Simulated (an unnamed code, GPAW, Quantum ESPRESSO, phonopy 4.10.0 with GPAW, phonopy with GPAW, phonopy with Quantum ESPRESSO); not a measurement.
# K3SI (Pm-3m): converging finite-displacement phonons, part 2 of 3

Wanted: convergence of finite-displacement phonons of K3SI (Pm-3m).

Quantum ESPRESSO 7.5; DFT LDA, plane waves, GBRV ultrasoft pseudopotentials (first level; the others are named where they enter).

So far, highest optical zone-centre mode (no LO-TO term) (cm⁻¹): step 5 (from forces to phonons, Quantum ESPRESSO LDA (own cell)) 260.

The structure was built from a prototype and need not be the compound's stable phase.

**7. From forces to phonons, k mesh 5×5×5**

Level of this step: DFT LDA, scalar-relativistic, plane waves, GPAW PAW setups (phonopy 4.10.0 with GPAW).

The input, phonons.py:

```python
import numpy as np
import phonopy

ph = phonopy.load('phonopy_disp.yaml', produce_fc=False, is_nac=False)
f = np.load('forces.npy')
ph.forces = f - f.mean(axis=1, keepdims=True)
ph.produce_force_constants()
ph.symmetrize_force_constants()
ph.run_qpoints([[0, 0, 0]])
print('THz', np.round(ph.qpoints.frequencies[0], 3))
ph.set_irreps([0, 0, 0], degeneracy_tolerance=0.05)
ph.show_irreps()
```

Command:

```sh
$ python phonons.py
```

Log:

```text
THz [-1.026 -1.026 -1.026 -0.824 -0.824 -0.824 -0.    -0.     0.     2.412
  2.412  2.412  7.774  7.774  7.774]

-------------------------------
  Irreducible representations
-------------------------------
q-point: [0. 0. 0.]
Point group: m-3m
Point group at q-point: m-3m

Original rotation matrices:

     1         2         3         4         5         6
 --------  --------  --------  --------  --------  --------
  1  0  0  -1  0  0   0 -1  0   0  1  0  -1  0  0   1  0  0
  0  1  0   0 -1  0   1  0  0  -1  0  0   0 -1  0   0  1  0
  0  0  1   0  0 -1   0  0  1   0  0 -1   0  0  1   0  0 -1

     7         8         9        10        11        12
 --------  --------  --------  --------  --------  --------
[...]
13        14        15        16        17        18
 --------  --------  --------  --------  --------  --------
[...]
37        38        39        40        41        42
[...]
43        44        45        46        47        48
[...]
Transformation matrix:

 1.000  0.000  0.000
 0.000  1.000  0.000
[...]
C2        sgd       C3        S6        C4        S4
[...]
C3        S6        C2        sgd       C3        S6
[...]
C4        S4        C3        S6        C4        S4
[...]
C3        S6        C2        sgd       C3        S6
 --------  --------  --------  --------  --------  --------
[...]
C2        sgd       C3        S6        C4        S4
 --------  --------  --------  --------  --------  --------
[...]
0  0 -1   0  0  1   0  0 -1   0  0  1   0  0 -1   0  0  1
  0 -1  0   0  1  0  -1  0  0   1  0  0   0  1  0   0 -1  0

Character table:

  1 (  -1.026): T1u
    ( 3,   0.0) ( 3, 180.0) ( 1,   0.0) ( 1, 180.0) ( 1, 180.0) ( 1,   0.0)
    ( 1,   0.0) ( 1, 180.0) ( 1, 180.0) ( 1,   0.0) ( 1, 180.0) ( 1,   0.0)
    ( 1, 180.0) ( 1,   0.0) ( 1, 180.0) ( 1,   0.0) ( 0,   0.0) ( 0,   0.0)
[...]
4 (  -0.824): T2u
[...]
7 (  -0.000): T1u
[...]
10 (   2.412): T1u
[...]
13 (   7.774): T1u
[...]
( 0,   0.0) ( 0,   0.0) ( 1, 180.0) ( 1,   0.0) ( 0,   0.0) ( 0,   0.0)
    ( 1, 180.0) ( 1,   0.0) ( 0,   0.0) ( 0,   0.0) ( 1,   0.0) ( 1, 180.0)
```

The highest optical mode goes from 259.6 cm⁻¹ in the first run to 259.3 cm⁻¹ in the same cell.

**8. Side by side: Quantum ESPRESSO LDA GBRV ultrasoft 40 (own cell) and GPAW LDA 600, k 5x5x5**

Modes are matched by rank at each shared wavevector, so modes of unlike symmetry can be paired where their order differs.

Worked out from the results:

| Quantity | Value |
| --- | --- |
| root-mean-square difference | 0.85 cm⁻¹ |
| largest difference | 1.34 cm⁻¹ |

Mode numbers are those of the first run; the acoustic modes at Γ are left out. Frequencies side by side, by row:

```
q (reciprocal lattice)  mode  Quantum ESPRESSO LDA GBRV ultrasoft 40 (own cell) (cm⁻¹)  GPAW LDA 600, k 5x5x5 (cm⁻¹)
                 0 0 0     1                                                    -33.96                        -34.22
                 0 0 0     2                                                    -33.96                        -34.22
                 0 0 0     3                                                    -33.96                        -34.22
                 0 0 0     4                                                    -28.82                        -27.48
                 0 0 0     5                                                    -28.82                        -27.48
                 0 0 0     6                                                    -28.82                        -27.48
                 0 0 0    10                                                      79.5                         80.47
                 0 0 0    11                                                      79.5                         80.47
                 0 0 0    12                                                      79.5                         80.47
                 0 0 0    13                                                     259.6                         259.3
                 0 0 0    14                                                     259.6                         259.3
                 0 0 0    15                                                     259.6                         259.3
```

The largest difference on the solved modes is 1.34 cm⁻¹, 0.52 % of the first level's highest frequency.

**9. Displaced cells, k mesh 1×1×1**

The input, forces.py:

```python
import os
import numpy as np
from ase.io import read, write
from gpaw import GPAW, PW, FermiDirac
from glob import glob
from ase.parallel import parprint, world

def calculator(label):
    return GPAW(mode=PW(600), xc='LDA', kpts={'size': (1, 1, 1), 'gamma': True}, occupations=FermiDirac(0.01),
                convergence={'forces': 1e-4, 'density': 1e-7}, maxiter=200, txt=label + '.txt')

forces = []
for name in sorted(glob('POSCAR-*')):
    atoms = read(name, format='vasp')
    atoms.calc = calculator(name.replace('POSCAR', 'disp'))
    forces.append(atoms.get_forces())
    parprint(name, 'energy', round(atoms.get_potential_energy(), 6), 'eV  largest force', round(float(abs(forces[-1]).max()), 5), 'eV/A', flush=True)
if world.rank == 0:
    np.save('forces.npy', np.array(forces))
```

The input, POSCAR:

```
I  S  K 
 1.0000000000000000
     5.8014826999999967    0.0000000000000000    0.0000000000000000
     0.0000000000000000    5.8014826999999967    0.0000000000000000
     0.0000000000000000    0.0000000000000000    5.8014826999999967
 I   S   K  
   1   1   3
Direct
  0.0000000000000000  0.0000000000000000  0.0000000000000000
  0.5000000000000000  0.5000000000000000  0.5000000000000000
  0.5000000000000000  0.5000000000000000  0.0000000000000000
  0.5000000000000000  0.0000000000000000  0.5000000000000000
  0.0000000000000000  0.5000000000000000  0.5000000000000000
```

The input, displace.py:

```python
import phonopy
from phonopy.interface.calculator import read_crystal_structure, write_supercells_with_displacements

cell, info = read_crystal_structure('POSCAR', interface_mode='vasp')
ph = phonopy.Phonopy(cell, supercell_matrix=[1, 1, 1], primitive_matrix='P')
ph.generate_displacements(distance=0.02)
write_supercells_with_displacements('vasp', ph.supercell, ph.supercells_with_displacements)
ph.save('phonopy_disp.yaml')
print(len(ph.supercells_with_displacements), 'displaced supercells of', len(ph.supercell), 'atoms')
```

Command:

```sh
$ python displace.py
$ mpirun -n 4 gpaw python forces.py
```

Log:

```text
POSCAR-001 energy -12.828925 eV  largest force 0.02492 eV/A
POSCAR-002 energy -12.828814 eV  largest force 0.06934 eV/A
POSCAR-003 energy -12.828487 eV  largest force 0.06604 eV/A
```

The largest force components lie between 0.025 and 0.069 eV/Å.

**10. Force constants by phonopy, k mesh 1×1×1**

phonons.py is that of step 7.

Command:

```sh
$ python phonons.py
```

Log:

```text
THz [-6.045 -6.045 -6.045 -4.324 -4.324 -4.324 -1.869 -1.869 -1.869 -0.
 -0.    -0.     6.741  6.741  6.741]

-------------------------------
  Irreducible representations
-------------------------------
q-point: [0. 0. 0.]
Point group: m-3m
Point group at q-point: m-3m

Original rotation matrices:

     1         2         3         4         5         6
 --------  --------  --------  --------  --------  --------
  1  0  0  -1  0  0   0 -1  0   0  1  0  -1  0  0   1  0  0
  0  1  0   0 -1  0   1  0  0  -1  0  0   0 -1  0   0  1  0
  0  0  1   0  0 -1   0  0  1   0  0 -1   0  0  1   0  0 -1

     7         8         9        10        11        12
 --------  --------  --------  --------  --------  --------
[...]
13        14        15        16        17        18
 --------  --------  --------  --------  --------  --------
[...]
37        38        39        40        41        42
[...]
43        44        45        46        47        48
[...]
Transformation matrix:

 1.000  0.000  0.000
 0.000  1.000  0.000
[...]
C2        sgd       C3        S6        C4        S4
[...]
C3        S6        C2        sgd       C3        S6
[...]
C4        S4        C3        S6        C4        S4
[...]
C3        S6        C2        sgd       C3        S6
 --------  --------  --------  --------  --------  --------
[...]
C2        sgd       C3        S6        C4        S4
 --------  --------  --------  --------  --------  --------
[...]
0  0 -1   0  0  1   0  0 -1   0  0  1   0  0 -1   0  0  1
  0 -1  0   0  1  0  -1  0  0   1  0  0   0  1  0   0 -1  0

Character table:

  1 (  -6.045): T1u
    ( 3,   0.0) ( 3, 180.0) ( 1,   0.0) ( 1, 180.0) ( 1, 180.0) ( 1,   0.0)
    ( 1,   0.0) ( 1, 180.0) ( 1, 180.0) ( 1,   0.0) ( 1, 180.0) ( 1,   0.0)
    ( 1, 180.0) ( 1,   0.0) ( 1, 180.0) ( 1,   0.0) ( 0,   0.0) ( 0,   0.0)
[...]
4 (  -4.324): T2u
[...]
7 (  -1.869): T1u
[...]
10 (  -0.000): T1u
[...]
13 (   6.741): T1u
[...]
( 0,   0.0) ( 0,   0.0) ( 1, 180.0) ( 1,   0.0) ( 0,   0.0) ( 0,   0.0)
    ( 1, 180.0) ( 1,   0.0) ( 0,   0.0) ( 0,   0.0) ( 1,   0.0) ( 1, 180.0)
```

The highest optical mode goes from 260 cm⁻¹ in the first run to 225 cm⁻¹ in the same cell.

**11. Side by side: Quantum ESPRESSO LDA GBRV ultrasoft 40 (own cell) and GPAW LDA 600, k 1x1x1**

Numbers from this step:

* root-mean-square difference: 125.3 cm⁻¹
* largest difference: 167.7 cm⁻¹

Optical modes, paired by symmetry label. Frequencies side by side, by row:

```
q (reciprocal lattice)  mode  Quantum ESPRESSO LDA GBRV ultrasoft 40 (own cell) (cm⁻¹)  GPAW LDA 600, k 1x1x1 (cm⁻¹)
                 0 0 0     1                                                    -33.96                        -201.6
                 0 0 0     2                                                    -33.96                        -201.6
                 0 0 0     3                                                    -33.96                        -201.6
                 0 0 0     4                                                    -28.82                        -144.2
                 0 0 0     5                                                    -28.82                        -144.2
                 0 0 0     6                                                    -28.82                        -144.2
                 0 0 0    10                                                      79.5                        -62.35
                 0 0 0    11                                                      79.5                        -62.35
                 0 0 0    12                                                      79.5                        -62.35
                 0 0 0    13                                                     259.6                         224.8
                 0 0 0    14                                                     259.6                         224.8
                 0 0 0    15                                                     259.6                         224.8
```

The largest difference on the solved modes is 167.7 cm⁻¹, 65 % of the first level's highest frequency, on a mode that goes from 34i to 202i cm⁻¹.

**12. Forces on displaced atoms, k mesh 2×2×2**

forces.py, as its differences from that of step 9:

```diff
@@ -8,3 +8,3 @@
 def calculator(label):
-    return GPAW(mode=PW(600), xc='LDA', kpts={'size': (1, 1, 1), 'gamma': True}, occupations=FermiDirac(0.01),
+    return GPAW(mode=PW(600), xc='LDA', kpts={'size': (2, 2, 2), 'gamma': True}, occupations=FermiDirac(0.01),
                 convergence={'forces': 1e-4, 'density': 1e-7}, maxiter=200, txt=label + '.txt')
```

POSCAR is that of step 9.

displace.py is that of step 9.

Command:

```sh
$ python displace.py
$ mpirun -n 4 gpaw python forces.py
```

Log:

```text
POSCAR-001 energy -16.556631 eV  largest force 0.0058 eV/A
POSCAR-002 energy -16.555848 eV  largest force 0.08062 eV/A
POSCAR-003 energy -16.556127 eV  largest force 0.0729 eV/A
```

The largest force components lie between 0.0058 and 0.081 eV/Å.

**13. Force constants by phonopy, k mesh 2×2×2**

phonons.py is that of step 10.

Command:

```sh
$ python phonons.py
```

Log:

```text
THz [-1.278 -1.278 -1.278 -1.252 -1.252 -1.252 -0.     0.     0.     2.055
  2.055  2.055  7.69   7.69   7.69 ]

-------------------------------
  Irreducible representations
-------------------------------
q-point: [0. 0. 0.]
Point group: m-3m
Point group at q-point: m-3m

Original rotation matrices:

     1         2         3         4         5         6
 --------  --------  --------  --------  --------  --------
  1  0  0  -1  0  0   0 -1  0   0  1  0  -1  0  0   1  0  0
  0  1  0   0 -1  0   1  0  0  -1  0  0   0 -1  0   0  1  0
  0  0  1   0  0 -1   0  0  1   0  0 -1   0  0  1   0  0 -1

     7         8         9        10        11        12
 --------  --------  --------  --------  --------  --------
[...]
13        14        15        16        17        18
 --------  --------  --------  --------  --------  --------
[...]
37        38        39        40        41        42
[...]
43        44        45        46        47        48
[...]
Transformation matrix:

 1.000  0.000  0.000
 0.000  1.000  0.000
[...]
C2        sgd       C3        S6        C4        S4
[...]
C3        S6        C2        sgd       C3        S6
[...]
C4        S4        C3        S6        C4        S4
[...]
C3        S6        C2        sgd       C3        S6
 --------  --------  --------  --------  --------  --------
[...]
C2        sgd       C3        S6        C4        S4
 --------  --------  --------  --------  --------  --------
[...]
0  0 -1   0  0  1   0  0 -1   0  0  1   0  0 -1   0  0  1
  0 -1  0   0  1  0  -1  0  0   1  0  0   0  1  0   0 -1  0

Character table:

  1 (  -1.278): Not found. Try adjusting tolerance value in IRREPS.
    ( 6,   0.0) ( 6, 180.0) ( 0,   0.0) ( 0,   0.0) ( 2, 180.0) ( 2,   0.0)
    ( 0,   0.0) ( 0,   0.0) ( 2, 180.0) ( 2,   0.0) ( 0,   0.0) ( 0,   0.0)
    ( 2, 180.0) ( 2,   0.0) ( 0,   0.0) ( 0,   0.0) ( 0,   0.0) ( 0,   0.0)
[...]
7 (  -0.000): T1u
[...]
10 (   2.055): T1u
[...]
13 (   7.690): T1u
[...]
( 0,   0.0) ( 0,   0.0) ( 1, 180.0) ( 1,   0.0) ( 0,   0.0) ( 0,   0.0)
    ( 1, 180.0) ( 1,   0.0) ( 0,   0.0) ( 0,   0.0) ( 1,   0.0) ( 1, 180.0)
```

The highest optical mode goes from 260 cm⁻¹ in the first run to 257 cm⁻¹ in the same cell.

**14. Side by side: Quantum ESPRESSO LDA GBRV ultrasoft 40 (own cell) and GPAW LDA 600, k 2x2x2**

Modes are paired by rank here, not by symmetry.

Worked out from the results:

| Property | Result |
| --- | --- |
| root-mean-square difference | 9.64 cm⁻¹ |
| largest difference | 12.94 cm⁻¹ |

Mode numbers are those of the first run; the acoustic modes at Γ are left out. Frequencies side by side, by row:

```
q (reciprocal lattice)  mode  Quantum ESPRESSO LDA GBRV ultrasoft 40 (own cell) (cm⁻¹)  GPAW LDA 600, k 2x2x2 (cm⁻¹)
                 0 0 0     1                                                    -33.96                        -42.64
                 0 0 0     2                                                    -33.96                        -42.64
                 0 0 0     3                                                    -33.96                        -42.64
                 0 0 0     4                                                    -28.82                        -41.76
                 0 0 0     5                                                    -28.82                        -41.76
                 0 0 0     6                                                    -28.82                        -41.76
                 0 0 0    10                                                      79.5                         68.55
                 0 0 0    11                                                      79.5                         68.55
                 0 0 0    12                                                      79.5                         68.55
                 0 0 0    13                                                     259.6                         256.5
                 0 0 0    14                                                     259.6                         256.5
                 0 0 0    15                                                     259.6                         256.5
```

The largest difference on the solved modes is 12.9 cm⁻¹, 5.0 % of the first level's highest frequency, between 29i and 42i cm⁻¹ as paired by rank.

**15. Forces on displaced atoms, k mesh 3×3×3**

forces.py, as its differences from that of step 12:

```diff
@@ -8,3 +8,3 @@
 def calculator(label):
-    return GPAW(mode=PW(600), xc='LDA', kpts={'size': (2, 2, 2), 'gamma': True}, occupations=FermiDirac(0.01),
+    return GPAW(mode=PW(600), xc='LDA', kpts={'size': (3, 3, 3), 'gamma': True}, occupations=FermiDirac(0.01),
                 convergence={'forces': 1e-4, 'density': 1e-7}, maxiter=200, txt=label + '.txt')
```

POSCAR is that of step 12.

displace.py is that of step 12.

Command:

```sh
$ python displace.py
$ mpirun -n 4 gpaw python forces.py
```

Log:

```text
POSCAR-001 energy -16.658363 eV  largest force 0.00613 eV/A
POSCAR-002 energy -16.657527 eV  largest force 0.08401 eV/A
POSCAR-003 energy -16.657853 eV  largest force 0.07286 eV/A
```

The largest force components lie between 0.0061 and 0.084 eV/Å.

**16. From forces to phonons, k mesh 3×3×3**

phonons.py is that of step 13.

Command:

```sh
$ python phonons.py
```

Log:

```text
THz [-1.043 -1.043 -1.043 -0.878 -0.878 -0.878 -0.    -0.     0.     2.381
  2.381  2.381  7.765  7.765  7.765]

-------------------------------
  Irreducible representations
-------------------------------
q-point: [0. 0. 0.]
Point group: m-3m
Point group at q-point: m-3m

Original rotation matrices:

     1         2         3         4         5         6
 --------  --------  --------  --------  --------  --------
  1  0  0  -1  0  0   0 -1  0   0  1  0  -1  0  0   1  0  0
  0  1  0   0 -1  0   1  0  0  -1  0  0   0 -1  0   0  1  0
  0  0  1   0  0 -1   0  0  1   0  0 -1   0  0  1   0  0 -1

     7         8         9        10        11        12
 --------  --------  --------  --------  --------  --------
[...]
13        14        15        16        17        18
 --------  --------  --------  --------  --------  --------
[...]
37        38        39        40        41        42
[...]
43        44        45        46        47        48
[...]
Transformation matrix:

 1.000  0.000  0.000
 0.000  1.000  0.000
[...]
C2        sgd       C3        S6        C4        S4
[...]
C3        S6        C2        sgd       C3        S6
[...]
C4        S4        C3        S6        C4        S4
[...]
C3        S6        C2        sgd       C3        S6
 --------  --------  --------  --------  --------  --------
[...]
C2        sgd       C3        S6        C4        S4
 --------  --------  --------  --------  --------  --------
[...]
0  0 -1   0  0  1   0  0 -1   0  0  1   0  0 -1   0  0  1
  0 -1  0   0  1  0  -1  0  0   1  0  0   0  1  0   0 -1  0

Character table:

  1 (  -1.043): T1u
    ( 3,   0.0) ( 3, 180.0) ( 1,   0.0) ( 1, 180.0) ( 1, 180.0) ( 1,   0.0)
    ( 1,   0.0) ( 1, 180.0) ( 1, 180.0) ( 1,   0.0) ( 1, 180.0) ( 1,   0.0)
    ( 1, 180.0) ( 1,   0.0) ( 1, 180.0) ( 1,   0.0) ( 0,   0.0) ( 0,   0.0)
[...]
4 (  -0.878): T2u
[...]
7 (  -0.000): T1u
[...]
10 (   2.381): T1u
[...]
13 (   7.765): T1u
[...]
( 0,   0.0) ( 0,   0.0) ( 1, 180.0) ( 1,   0.0) ( 0,   0.0) ( 0,   0.0)
    ( 1, 180.0) ( 1,   0.0) ( 0,   0.0) ( 0,   0.0) ( 1,   0.0) ( 1, 180.0)
```

The highest optical mode goes from 259.6 cm⁻¹ in the first run to 259.0 cm⁻¹ in the same cell.

**17. Side by side: Quantum ESPRESSO LDA GBRV ultrasoft 40 (own cell) and GPAW LDA 600, k 3x3x3**

Modes are paired by rank here, not by symmetry.

Worked out from the results:

| Quantity | Value |
| --- | --- |
| root-mean-square difference | 0.55 cm⁻¹ |
| largest difference | 0.84 cm⁻¹ |

Mode numbers are those of the first run; the acoustic modes at Γ are left out. Frequencies side by side, by row:

```
q (reciprocal lattice)  mode  Quantum ESPRESSO LDA GBRV ultrasoft 40 (own cell) (cm⁻¹)  GPAW LDA 600, k 3x3x3 (cm⁻¹)
                 0 0 0     1                                                    -33.96                         -34.8
                 0 0 0     2                                                    -33.96                         -34.8
                 0 0 0     3                                                    -33.96                         -34.8
                 0 0 0     4                                                    -28.82                        -29.27
                 0 0 0     5                                                    -28.82                        -29.27
                 0 0 0     6                                                    -28.82                        -29.27
                 0 0 0    10                                                      79.5                         79.41
                 0 0 0    11                                                      79.5                         79.41
                 0 0 0    12                                                      79.5                         79.41
                 0 0 0    13                                                     259.6                           259
                 0 0 0    14                                                     259.6                           259
                 0 0 0    15                                                     259.6                           259
```

The largest difference on the solved modes is 0.84 cm⁻¹, 0.32 % of the first level's highest frequency.

[end of part 2 of 3]

[Host names and launcher messages were left out of these logs when they were recorded.]

[Logs are printed without paths, hosts, clocks, repeated set-up lines and the standing remarks that a program may print on its own settings, such as how far it seeks lower states.]

[Hosts, paths, dates, database ids (printed as entryN), source tags and the programs' standing remarks are cut or masked in the printed files.]
